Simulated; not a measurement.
## V2CF2 monolayer: the cell at rest

The cell holds 5 atoms: 1 C, 2 V and 2 F. Cell: a = 2.986 Å, b = 2.986 Å, c = 33.200 Å, α = 90.0°, β = 90.0°, γ = 120.0°. Vacuum lies along c.

```
C V F
1.0
     2.98610    0.00000    0.00000
    -1.49305    2.58604    0.00000
     0.00000    0.00000   33.20000
C V F
1 2 2
Direct
  0.00000 0.00000 0.30120
  0.33333 0.66667 0.33191
  0.66667 0.33333 0.27050
  0.66667 0.33333 0.37050
  0.33333 0.66667 0.23191
```

- method: DFT PBE, scalar-relativistic, plane waves, PAW; PAW set soft_1
- program: unnamed code
- settings of one run: cutoff 420 eV, 18×18×1 k-mesh, Methfessel-Paxton occupations, smearing width 0.2 eV, PAW set soft 1
- cost: 4 runs, 80 s in all on 4 threads of Arm Neoverse V2, shared host (the runs of this entry)
- notes: This run has no spin polarisation, although V can carry a moment. Values taken over the cell’s volume include its vacuum. The program’s warnings: xc potential rough in thin density. The runs are without spin polarisation, although V often carries a moment. The starting cell was built on a prototype and not taken from a measurement.
- space group after relaxation (within 0.01 Å): P-3m1
- lattice constant a: 2.986 Å
- lattice constant b: 2.986 Å
- area per atom: 1.54 Å²

The largest force component left is 0.0012 meV/Å, within the tolerances set. The relaxation keeps the symmetry of its start, so it says nothing on stability against lower symmetry.

[Logs are printed without paths, hosts, clocks, repeated set-up lines and the standing remarks that a program may print on its own settings, such as how far it seeks lower states.]

[Hosts, paths, dates, database ids (printed as entryN), source tags and the programs' standing remarks are cut or masked in the printed files.]
